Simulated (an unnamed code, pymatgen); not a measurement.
# Simulating diffraction from LuSc₃

Wanted: positions, intensities and indices of the lines of LuSc3. The structure is made up (other elements in a known structure type) and was relaxed with DFT (PBE) in that symmetry; it need not be stable.

Library: pymatgen 2026.9.24; kinematic powder neutron diffraction, constant wavelength, bound coherent scattering lengths of natural elements, Lorentz factor 1/(sin² θ cos θ), nuclear scattering alone.

## Run 1: neutrons of λ = 2.0775 Å

sample.cif:

```cif
data_sample
_cell_length_a 4.68561
_cell_length_b 4.68561
_cell_length_c 4.68561
_cell_angle_alpha 90.0000
_cell_angle_beta 90.0000
_cell_angle_gamma 90.0000
_space_group_name_H-M_alt 'Pm-3m'
_space_group_IT_number 221
loop_
_space_group_symop_operation_xyz
  'x,y,z'
  '-x,-y,-z'
  '-y,x,z'
  'y,-x,-z'
  '-x,-y,z'
  'x,y,-z'
  'y,-x,z'
  '-y,x,-z'
  'x,-y,-z'
  '-x,y,z'
  '-y,-x,-z'
  'y,x,z'
  '-x,y,-z'
  'x,-y,z'
  'y,x,-z'
  '-y,-x,z'
  'z,x,y'
  '-z,-x,-y'
  'z,-y,x'
  '-z,y,-x'
  'z,-x,-y'
  '-z,x,y'
  'z,y,-x'
  '-z,-y,x'
  '-z,x,-y'
  'z,-x,y'
  '-z,-y,-x'
  'z,y,x'
  '-z,-x,y'
  'z,x,-y'
  '-z,y,x'
  'z,-y,-x'
  'y,z,x'
  '-y,-z,-x'
  'x,z,-y'
  '-x,-z,y'
  '-y,z,-x'
  'y,-z,x'
  '-x,z,y'
  'x,-z,-y'
  '-y,-z,x'
  'y,z,-x'
  '-x,-z,-y'
  'x,z,y'
  'y,-z,-x'
  '-y,z,x'
  'x,-z,y'
  '-x,z,-y'
loop_
_atom_site_label
_atom_site_type_symbol
_atom_site_fract_x
_atom_site_fract_y
_atom_site_fract_z
_atom_site_occupancy
  Lu1 Lu 0.000000 0.000000 0.000000 1
  Sc1 Sc 0.500000 0.000000 0.500000 1
```

Contents of run.py:

```python
from pymatgen.analysis.diffraction.neutron import NDCalculator
from pymatgen.core import Structure

s = Structure.from_file("sample.cif")
print(s.composition.formula, "|", len(s), "sites | density %.3f g/cm^3" % s.density)
calc = NDCalculator(wavelength=2.0775, debye_waller_factors={"Lu": 0.74, "Sc": 0.91})
pat = calc.get_pattern(s, two_theta_range=(10, 120))
print("two_theta,d_spacing,intensity,reflections")
for tt, d, i, hkls in zip(pat.x, pat.d_hkls, pat.y, pat.hkls):
    if i < 0.1:
        continue
    print(f"{tt:.3f},{d:.4f},{i:.2f}," + " ".join("(" + " ".join(map(str, h["hkl"])) + ")x%d" % h["multiplicity"] for h in hkls))
```

```console
$ python run.py
```

```text
Lu1 Sc3 | 4 sites | density 5.001 g/cm^3
two_theta,d_spacing,intensity,reflections
25.617,4.6856,2.93,(1 0 0)x6
36.543,3.3132,2.93,(1 1 0)x12
45.161,2.7052,100.00,(1 1 1)x8
52.639,2.3428,56.79,(2 0 0)x6
59.433,2.0955,2.37,(2 1 0)x24
65.780,1.9129,1.99,(2 1 1)x24
77.663,1.6566,60.30,(2 2 0)x12
83.375,1.5619,1.72,(3 0 0)x6 (2 2 1)x24
89.022,1.4817,1.26,(3 1 0)x24
94.658,1.4128,94.92,(3 1 1)x24
100.341,1.3526,30.08,(2 2 2)x8
106.129,1.2996,1.06,(3 2 0)x24
112.092,1.2523,2.07,(3 2 1)x48
```

Run time: 1.2 s on 4 threads of Arm Neoverse V2 (shared host), peak memory 0.18 GiB.

13 lines are printed; the strongest is 111 at 45.16° (d = 2.705 Å).

**Reading.** The cell of run 1 is cubic, Pm-3m. In the true structure no condition holds for general hkl: the lattice is primitive. The space group sets no further condition on zones or rows. Absences alone leave P23, Pm-3, P432, P-43m and Pm-3m; intensities must choose among them.

[Logs are printed without paths, hosts, clocks, repeated set-up lines and the standing remarks that a program may print on its own settings, such as how far it seeks lower states.]

[A formula made up here can match a known compound.]
